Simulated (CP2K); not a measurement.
# Near-edge X-ray absorption of silicon tetrafluoride by TDDFT, part 2 of 2

Aim: the absorption lines of gas-phase silicon tetrafluoride (Si L₂,₃ and F K edges), atom by atom, and how they depend on functional, basis and the core-level correction.

CP2K 2026.2; core excitations of silicon tetrafluoride by linear-response TDDFT with core-valence separation.

So far. Step 2 (Relaxing the start structure): The optimisation converged. Bond lengths (Å): F1–Si2 1.571, Si2–F3 1.569, Si2–F4 1.571, Si2–F5 1.572. Step 4 (GW2X correction, Si L₂,₃ edge): The lowest line over the strength cut lies at 109.28 eV, against 104.59 eV (PBEh(45%), aug-pc-1).

### 5. F K edge, PBEh(45%), aug-pc-1

Level of this step: core excitations by linear-response TDDFT with core-valence separation, all-electron GAPW, PBEh(45%) (CP2K).

One atom of each bonding pattern is excited: F1 (bonded to Si), counted 4 times.

File run.inp:

```
&GLOBAL
  PROJECT mol
  RUN_TYPE ENERGY
  PRINT_LEVEL LOW
  PREFERRED_DIAG_LIBRARY SCALAPACK
&END GLOBAL
&FORCE_EVAL
  &DFT
    BASIS_SET_FILE_NAME EMSL_BASIS_SETS
    POTENTIAL_FILE_NAME POTENTIAL
    AUTO_BASIS RI_XAS MEDIUM
    CHARGE 0
    &MGRID
      CUTOFF 300
      REL_CUTOFF 50
      NGRIDS 5
    &END MGRID
    &QS
      METHOD GAPW
    &END QS
    &POISSON
      PERIODIC NONE
      PSOLVER WAVELET
    &END POISSON
    &SCF
      SCF_GUESS ATOMIC
      EPS_SCF 1.0E-07
      MAX_SCF 60
    &END SCF
    &XC
      &XC_FUNCTIONAL
        &HYB_GGA_XC_PBEH
          _BETA 0.45
        &END HYB_GGA_XC_PBEH
      &END XC_FUNCTIONAL
      &HF
        FRACTION 0.45
        &MEMORY
          MAX_MEMORY 3000
        &END MEMORY
      &END HF
    &END XC
    &XAS_TDP
      &DONOR_STATES
        DEFINE_EXCITED BY_INDEX
        ATOM_LIST 1
        STATE_TYPES 1s
        N_SEARCH 9
        LOCALIZE
      &END DONOR_STATES
      TAMM_DANCOFF T
      N_EXCITED 30
      GRID F 150 200
      &KERNEL
        RI_REGION 3
        &XC_FUNCTIONAL
          &HYB_GGA_XC_PBEH
            _BETA 0.45
          &END HYB_GGA_XC_PBEH
        &END XC_FUNCTIONAL
        &EXACT_EXCHANGE
          FRACTION 0.45
        &END EXACT_EXCHANGE
      &END KERNEL
    &END XAS_TDP
    &LOCALIZE
    &END LOCALIZE
  &END DFT
  &SUBSYS
    &CELL
      ABC 11 11 11
      PERIODIC NONE
    &END CELL
    &TOPOLOGY
      &CENTER_COORDINATES
      &END CENTER_COORDINATES
    &END TOPOLOGY
    &COORD
      F     1.543668   -0.169501    0.231007
      Si   -0.000713   -0.003869   -0.001915
      F    -0.309720    1.499591   -0.327640
      F    -0.793579   -0.398860    1.294954
      F    -0.439655   -0.927362   -1.196406
    &END COORD
    &KIND F
      BASIS_SET aug-pc-1
      POTENTIAL ALL
    &END KIND
    &KIND Si
      BASIS_SET aug-pc-1
      POTENTIAL ALL
    &END KIND
  &END SUBSYS
&END FORCE_EVAL
```

Command:

```sh
OMP_NUM_THREADS=2 cp2k.psmp -i run.inp -o run.out
```

Numbers of over 12 decimals in the logs are rounded to 6 here.

Output:

```text
 [... SCF ...]
 Total energy:                                              -688.575229
 [...]
  # Start of calculations for donor state of type 1s for atom   1 of kind F
    The following localized MO(s) have been associated with the donor state(s)
    based on the overlap with the components of a minimal STO basis:
                                             Spin   MO index     overlap(sum)
                                                1          4          0.99960
    The next best overlap for spin 1 is 0.00000 for MO with index    1
    Mulliken population analysis retricted to the associated MO(s) yields:
                                                  Spin  MO index     charge
                                                     1         4      1.000
    Calculations done:
    First singlet XAS excitation energy (eV):                682.692183
  !===========================================================================!
  !     End of TDDFPT driven X-rays absorption spectroscopy calculations      !
  !===========================================================================!
 ENERGY| Total FORCE_EVAL ( QS ) energy [hartree]           -688.575229
```

It took 25 s on 2 threads of Arm Neoverse V1, shared host; peak memory 1.2 GiB.

119 basis functions. The leading line of an atom is its first one with 35 % of the strongest within 2.5 eV of its lowest line over the strength cut. The first lines with a strength over 0.0015, states within 0.01 eV together:

| atom | energy (eV) | states | strength, one atom |
| --- | --- | --- | --- |
| F1 (bonded to Si), 4 alike | 682.69 | 1 | 0.0111 |
|  | 684.72 | 1 | 0.0126 |
|  | 684.79 | 1 | 0.0121 |
|  | 685.18 | 1 | 0.0054 |
|  | 686.02 | 1 | 0.0115 |
|  | 686.44 | 1 | 0.0064 |
|  | 686.50 | 1 | 0.0070 |

On this uncorrected scale the thresholds (GW2X ionisation energy less its shift, from the run below) lie at F1 686.2 eV; lines above them are discretised continuum.

Broadened with Gaussians of full width 0.5 eV, alike atoms added (oscillator strength per eV; rows of zeros left out):

| E (eV) | sum |
| --- | --- |
| 682.25 | 0.010 |
| 682.50 | 0.055 |
| 682.75 | 0.080 |
| 683.00 | 0.029 |
| 683.25 | 0.003 |
| 684.25 | 0.012 |
| 684.50 | 0.092 |
| 684.75 | 0.188 |
| 685.00 | 0.124 |
| 685.25 | 0.051 |
| 685.50 | 0.018 |
| 685.75 | 0.039 |
| 686.00 | 0.094 |
| 686.25 | 0.108 |
| 686.50 | 0.105 |
| 686.75 | 0.043 |
| 687.00 | 0.005 |
| 687.25 | 0.003 |
| 687.50 | 0.007 |
| 687.75 | 0.011 |
| 688.00 | 0.018 |
| 688.25 | 0.017 |
| 688.50 | 0.006 |
| 688.75 | 0.001 |
| 689.25 | 0.003 |
| 689.50 | 0.008 |
| 689.75 | 0.008 |
| 690.00 | 0.006 |
| 690.25 | 0.012 |
| 690.50 | 0.041 |
| 690.75 | 0.041 |
| 691.00 | 0.011 |
| 691.25 | 0.001 |
| 691.75 | 0.001 |
| 692.00 | 0.006 |
| 692.25 | 0.020 |
| 692.50 | 0.018 |
| 692.75 | 0.005 |
| 693.00 | 0.006 |
| 693.25 | 0.028 |
| 693.50 | 0.033 |
| 693.75 | 0.010 |
| 694.00 | 0.001 |
| 696.00 | 0.001 |
| 696.25 | 0.005 |

### 6. GW2X correction, F K edge

Changed: GW2X switched on. The orbitals of the earlier run with this functional and basis are copied in, so most of the SCF is skipped.

run.inp: that of step 5 with these lines changed.

```diff
@@ -25,3 +25,3 @@
     &SCF
-      SCF_GUESS ATOMIC
+      SCF_GUESS RESTART
       EPS_SCF 1.0E-07
@@ -64,2 +64,4 @@
       &END KERNEL
+      &GW2X
+      &END GW2X
     &END XAS_TDP
```

Output:

```text
 [... SCF ...]
 Total energy:                                              -688.575229
 [...]
  # Start of calculations for donor state of type 1s for atom   1 of kind F
    The following localized MO(s) have been associated with the donor state(s)
    based on the overlap with the components of a minimal STO basis:
                                             Spin   MO index     overlap(sum)
                                                1          4          0.99960
[...]
4                        0.000019
      Final GW2X shift for this donor MO (eV):   6.199094
    Calculations done:
    First singlet XAS excitation energy (eV):                688.891270
    Ionization potentials for XPS (GW2X):                    692.422211
  !===========================================================================!
  !     End of TDDFPT driven X-rays absorption spectroscopy calculations      !
  !===========================================================================!
 ENERGY| Total FORCE_EVAL ( QS ) energy [hartree]           -686.845072
```

Run time: 12 s. Hardware: 2 threads; peak memory 1.2 GiB; 19 s of CPU time.

The closing ENERGY line (-686.845 Ha) differs from the SCF total energy (-688.575 Ha); it is printed after the GW2X step and isn't used here.

Against PBEh(45%) in aug-pc-1, the leading line moves by +6.20 eV, to 688.89 eV.

| atom | GW2X shift (eV) | core ionisation energy (eV) | leading line (eV) | term value (eV) |
| --- | --- | --- | --- | --- |
| F1 | 6.20 | 692.42 | 688.89 | 3.53 |

### 7. Another functional, Si L₂,₃ edge

Changed: functional from PBEh(45%) to BHandHLYP.

File run.inp:

```
&GLOBAL
  PROJECT mol
  RUN_TYPE ENERGY
  PRINT_LEVEL LOW
  PREFERRED_DIAG_LIBRARY SCALAPACK
&END GLOBAL
&FORCE_EVAL
  &DFT
    BASIS_SET_FILE_NAME EMSL_BASIS_SETS
    POTENTIAL_FILE_NAME POTENTIAL
    AUTO_BASIS RI_XAS MEDIUM
    CHARGE 0
    &MGRID
      CUTOFF 300
      REL_CUTOFF 50
      NGRIDS 5
    &END MGRID
    &QS
      METHOD GAPW
    &END QS
    &POISSON
      PERIODIC NONE
      PSOLVER WAVELET
    &END POISSON
    &SCF
      SCF_GUESS ATOMIC
      EPS_SCF 1.0E-07
      MAX_SCF 60
    &END SCF
    &RELATIVISTIC
      METHOD ZORA
      ZORA_TYPE MP
      TRANSFORMATION ATOM
    &END RELATIVISTIC
    &XC
      &XC_FUNCTIONAL
        &HYB_GGA_XC_BHANDHLYP
        &END HYB_GGA_XC_BHANDHLYP
      &END XC_FUNCTIONAL
      &HF
        FRACTION 0.5
        &MEMORY
          MAX_MEMORY 3000
        &END MEMORY
      &END HF
    &END XC
    &XAS_TDP
      &DONOR_STATES
        DEFINE_EXCITED BY_INDEX
        ATOM_LIST 2
        STATE_TYPES 2p
        N_SEARCH 9
        LOCALIZE
      &END DONOR_STATES
      TAMM_DANCOFF T
      N_EXCITED 16
      EXCITATIONS RCS_SINGLET
      EXCITATIONS RCS_TRIPLET
      SOC
      GRID Si 150 200
      &KERNEL
        RI_REGION 3
        &XC_FUNCTIONAL
          &HYB_GGA_XC_BHANDHLYP
          &END HYB_GGA_XC_BHANDHLYP
        &END XC_FUNCTIONAL
        &EXACT_EXCHANGE
          FRACTION 0.5
        &END EXACT_EXCHANGE
      &END KERNEL
    &END XAS_TDP
    &LOCALIZE
    &END LOCALIZE
  &END DFT
  &SUBSYS
    &CELL
      ABC 11 11 11
      PERIODIC NONE
    &END CELL
    &TOPOLOGY
      &CENTER_COORDINATES
      &END CENTER_COORDINATES
    &END TOPOLOGY
    &COORD
      F     1.543668   -0.169501    0.231007
      Si   -0.000713   -0.003869   -0.001915
      F    -0.309720    1.499591   -0.327640
      F    -0.793579   -0.398860    1.294954
      F    -0.439655   -0.927362   -1.196406
    &END COORD
    &KIND F
      BASIS_SET aug-pc-1
      POTENTIAL ALL
    &END KIND
    &KIND Si
      BASIS_SET aug-pc-1
      POTENTIAL ALL
    &END KIND
  &END SUBSYS
&END FORCE_EVAL
```

Output:

```text
 [... SCF ...]
 Total energy:                                              -690.255755
 [...]
  # Start of calculations for donor state of type 2p for atom   2 of kind Si
    The following localized MO(s) have been associated with the donor state(s)
    based on the overlap with the components of a minimal STO basis:
                                             Spin   MO index     overlap(sum)
                                                1          7          1.71106
[...]
1         9      0.998
    Calculations done:
    First singlet XAS excitation energy (eV):                105.981384
    First triplet XAS excitation energy (eV):                105.636120
    First SOC XAS excitation energy (eV):                    105.439315
  !===========================================================================!
  !     End of TDDFPT driven X-rays absorption spectroscopy calculations      !
  !===========================================================================!
 ENERGY| Total FORCE_EVAL ( QS ) energy [hartree]           -690.255755
```

The job ended after 29 s (2 threads; peak memory 1.2 GiB; 50 s of CPU time).

The lowest line over the strength cut lies at 105.62 eV, against 104.59 eV (PBEh(45%), aug-pc-1).

### 8. Another functional, F K edge

Changed: functional from PBEh(45%) to BHandHLYP.

run.inp: that of step 5 with these lines changed.

```diff
@@ -31,8 +31,7 @@
       &XC_FUNCTIONAL
-        &HYB_GGA_XC_PBEH
-          _BETA 0.45
-        &END HYB_GGA_XC_PBEH
+        &HYB_GGA_XC_BHANDHLYP
+        &END HYB_GGA_XC_BHANDHLYP
       &END XC_FUNCTIONAL
       &HF
-        FRACTION 0.45
+        FRACTION 0.5
         &MEMORY
@@ -56,8 +55,7 @@
         &XC_FUNCTIONAL
-          &HYB_GGA_XC_PBEH
-            _BETA 0.45
-          &END HYB_GGA_XC_PBEH
+          &HYB_GGA_XC_BHANDHLYP
+          &END HYB_GGA_XC_BHANDHLYP
         &END XC_FUNCTIONAL
         &EXACT_EXCHANGE
-          FRACTION 0.45
+          FRACTION 0.5
         &END EXACT_EXCHANGE
```

Output:

```text
 [... SCF ...]
 Total energy:                                              -688.917450
 [...]
  # Start of calculations for donor state of type 1s for atom   1 of kind F
    The following localized MO(s) have been associated with the donor state(s)
    based on the overlap with the components of a minimal STO basis:
                                             Spin   MO index     overlap(sum)
                                                1          4          0.99960
    The next best overlap for spin 1 is 0.00000 for MO with index    1
    Mulliken population analysis retricted to the associated MO(s) yields:
                                                  Spin  MO index     charge
                                                     1         4      1.000
    Calculations done:
    First singlet XAS excitation energy (eV):                685.691632
  !===========================================================================!
  !     End of TDDFPT driven X-rays absorption spectroscopy calculations      !
  !===========================================================================!
 ENERGY| Total FORCE_EVAL ( QS ) energy [hartree]           -688.917450
```

Wall time 27 s (2 threads); peak memory 1.2 GiB; 45 s of CPU time.

Against PBEh(45%) in aug-pc-1, the leading line moves by +3.00 eV, to 685.69 eV.

### 9. Another basis, Si L₂,₃ edge

Changed: basis from aug-pc-1 to pc-1.

File run.inp:

```
&GLOBAL
  PROJECT mol
  RUN_TYPE ENERGY
  PRINT_LEVEL LOW
  PREFERRED_DIAG_LIBRARY SCALAPACK
&END GLOBAL
&FORCE_EVAL
  &DFT
    BASIS_SET_FILE_NAME EMSL_BASIS_SETS
    POTENTIAL_FILE_NAME POTENTIAL
    AUTO_BASIS RI_XAS MEDIUM
    CHARGE 0
    &MGRID
      CUTOFF 300
      REL_CUTOFF 50
      NGRIDS 5
    &END MGRID
    &QS
      METHOD GAPW
    &END QS
    &POISSON
      PERIODIC NONE
      PSOLVER WAVELET
    &END POISSON
    &SCF
      SCF_GUESS ATOMIC
      EPS_SCF 1.0E-07
      MAX_SCF 60
    &END SCF
    &RELATIVISTIC
      METHOD ZORA
      ZORA_TYPE MP
      TRANSFORMATION ATOM
    &END RELATIVISTIC
    &XC
      &XC_FUNCTIONAL
        &HYB_GGA_XC_PBEH
          _BETA 0.45
        &END HYB_GGA_XC_PBEH
      &END XC_FUNCTIONAL
      &HF
        FRACTION 0.45
        &MEMORY
          MAX_MEMORY 3000
        &END MEMORY
      &END HF
    &END XC
    &XAS_TDP
      &DONOR_STATES
        DEFINE_EXCITED BY_INDEX
        ATOM_LIST 2
        STATE_TYPES 2p
        N_SEARCH 9
        LOCALIZE
      &END DONOR_STATES
      TAMM_DANCOFF T
      N_EXCITED 16
      EXCITATIONS RCS_SINGLET
      EXCITATIONS RCS_TRIPLET
      SOC
      GRID Si 150 200
      &KERNEL
        RI_REGION 3
        &XC_FUNCTIONAL
          &HYB_GGA_XC_PBEH
            _BETA 0.45
          &END HYB_GGA_XC_PBEH
        &END XC_FUNCTIONAL
        &EXACT_EXCHANGE
          FRACTION 0.45
        &END EXACT_EXCHANGE
      &END KERNEL
    &END XAS_TDP
    &LOCALIZE
    &END LOCALIZE
  &END DFT
  &SUBSYS
    &CELL
      ABC 11 11 11
      PERIODIC NONE
    &END CELL
    &TOPOLOGY
      &CENTER_COORDINATES
      &END CENTER_COORDINATES
    &END TOPOLOGY
    &COORD
      F     1.543668   -0.169501    0.231007
      Si   -0.000713   -0.003869   -0.001915
      F    -0.309720    1.499591   -0.327640
      F    -0.793579   -0.398860    1.294954
      F    -0.439655   -0.927362   -1.196406
    &END COORD
    &KIND F
      BASIS_SET pc-1
      POTENTIAL ALL
    &END KIND
    &KIND Si
      BASIS_SET pc-1
      POTENTIAL ALL
    &END KIND
  &END SUBSYS
&END FORCE_EVAL
```

Output:

```text
 [... SCF ...]
 Total energy:                                              -689.892336
 [...]
  # Start of calculations for donor state of type 2p for atom   2 of kind Si
    The following localized MO(s) have been associated with the donor state(s)
    based on the overlap with the components of a minimal STO basis:
                                             Spin   MO index     overlap(sum)
                                                1          7          1.66972
[...]
1         9      0.999
    Calculations done:
    First singlet XAS excitation energy (eV):                105.262834
    First triplet XAS excitation energy (eV):                104.833293
    First SOC XAS excitation energy (eV):                    104.638019
  !===========================================================================!
  !     End of TDDFPT driven X-rays absorption spectroscopy calculations      !
  !===========================================================================!
 ENERGY| Total FORCE_EVAL ( QS ) energy [hartree]           -689.892336
```

Wall time 19 s (2 threads); peak memory 1 GiB; 31 s of CPU time.

The lowest line over the strength cut lies at 104.85 eV, against 104.59 eV (PBEh(45%), aug-pc-1).

| atom | energy (eV) | states | strength, one atom |
| --- | --- | --- | --- |
| Si2 (bonded to 4 F) | 104.85 | 3 | 0.0188 |
|  | 105.45 | 3 | 0.0418 |
|  | 107.14 | 2 | 0.0008 |
|  | 107.17 | 1 | 0.0006 |

### 10. GW2X on another functional, F K edge

Changed: functional from PBEh(45%) to BHandHLYP and GW2X switched on. The orbitals of the earlier run with this functional and basis are copied in, so most of the SCF is skipped.

run.inp: that of step 5 with these lines changed.

```diff
@@ -25,3 +25,3 @@
     &SCF
-      SCF_GUESS ATOMIC
+      SCF_GUESS RESTART
       EPS_SCF 1.0E-07
@@ -31,8 +31,7 @@
       &XC_FUNCTIONAL
-        &HYB_GGA_XC_PBEH
-          _BETA 0.45
-        &END HYB_GGA_XC_PBEH
+        &HYB_GGA_XC_BHANDHLYP
+        &END HYB_GGA_XC_BHANDHLYP
       &END XC_FUNCTIONAL
       &HF
-        FRACTION 0.45
+        FRACTION 0.5
         &MEMORY
@@ -56,10 +55,11 @@
         &XC_FUNCTIONAL
-          &HYB_GGA_XC_PBEH
-            _BETA 0.45
-          &END HYB_GGA_XC_PBEH
+          &HYB_GGA_XC_BHANDHLYP
+          &END HYB_GGA_XC_BHANDHLYP
         &END XC_FUNCTIONAL
         &EXACT_EXCHANGE
-          FRACTION 0.45
+          FRACTION 0.5
         &END EXACT_EXCHANGE
       &END KERNEL
+      &GW2X
+      &END GW2X
     &END XAS_TDP
```

Output:

```text
 [... SCF ...]
 Total energy:                                              -688.917450
 [...]
  # Start of calculations for donor state of type 1s for atom   1 of kind F
    The following localized MO(s) have been associated with the donor state(s)
    based on the overlap with the components of a minimal STO basis:
                                             Spin   MO index     overlap(sum)
                                                1          4          0.99960
[...]
4                        0.000020
      Final GW2X shift for this donor MO (eV):   2.524215
    Calculations done:
    First singlet XAS excitation energy (eV):                688.215850
    Ionization potentials for XPS (GW2X):                    692.194483
  !===========================================================================!
  !     End of TDDFPT driven X-rays absorption spectroscopy calculations      !
  !===========================================================================!
 ENERGY| Total FORCE_EVAL ( QS ) energy [hartree]           -686.846133
```

Elapsed: 11 s, on 2 threads; peak memory 1.2 GiB; 18 s of CPU time.

The closing ENERGY line (-686.846 Ha) differs from the SCF total energy (-688.917 Ha); it is printed after the GW2X step and isn't used here.

Against PBEh(45%) in aug-pc-1, the leading line moves by +5.53 eV, to 688.22 eV.

| atom | GW2X shift (eV) | core ionisation energy (eV) | leading line (eV) | term value (eV) |
| --- | --- | --- | --- | --- |
| F1 | 2.52 | 692.19 | 688.22 | 3.97 |

### 11. The Si L₂,₃ edge level by level

| level | exact exchange (%) | Si2 (eV) |
| --- | --- | --- |
| PBEh(45%) | 45 | 105.2 |
| BHandHLYP | 50 | 106.2 |
| PBEh(45%) + GW2X | 45 | 109.8 |

First maxima of the broadened partial spectra.

### 12. The F K edge level by level

| level | exact exchange (%) | F1 (eV) |
| --- | --- | --- |
| PBEh(45%) | 45 | 682.69 |
| BHandHLYP | 50 | 685.69 |
| PBEh(45%) + GW2X | 45 | 688.89 |
| BHandHLYP + GW2X | 50 | 688.22 |

Leading lines.

### 13. What came out

| Quantity | Value |
| --- | --- |
| F 1s ionisation energy, PBEh(45%) + GW2X | F1 692.42 eV |
| Si L₂,₃ edge, leading lines, PBEh(45%) + GW2X | Si2 109.28 eV |
| F K edge, leading lines, PBEh(45%) + GW2X | F1 688.89 eV |

In words: With GW2X the ionisation energy of F1 follows the functional less (692.42 and 692.19 eV) than the term value does (3.53 and 3.97 eV). At the F K edge the leading line of F1 moves from 682.7 eV (PBEh(45%)) to 685.7 eV (BHandHLYP); with GW2X it lies at 688.9 eV (PBEh(45%)) and 688.2 eV (BHandHLYP). Lines are vertical, at one geometry, with no vibrational structure. GW2X ionisation energies and lines can be off by 1 to 2 eV either way, and a good line position may hide errors that cancel. Rydberg lines, and the discretised continuum above threshold, depend on the basis and the box.

[Banner, clock and machine lines of the logs are left out without a mark of their own.]

[Logs are printed without paths, hosts, clocks, repeated set-up lines and the standing remarks that a program may print on its own settings, such as how far it seeks lower states.]

[Hosts, paths, dates, database ids (printed as entryN), source tags and the programs' standing remarks are cut or masked in the printed files.]
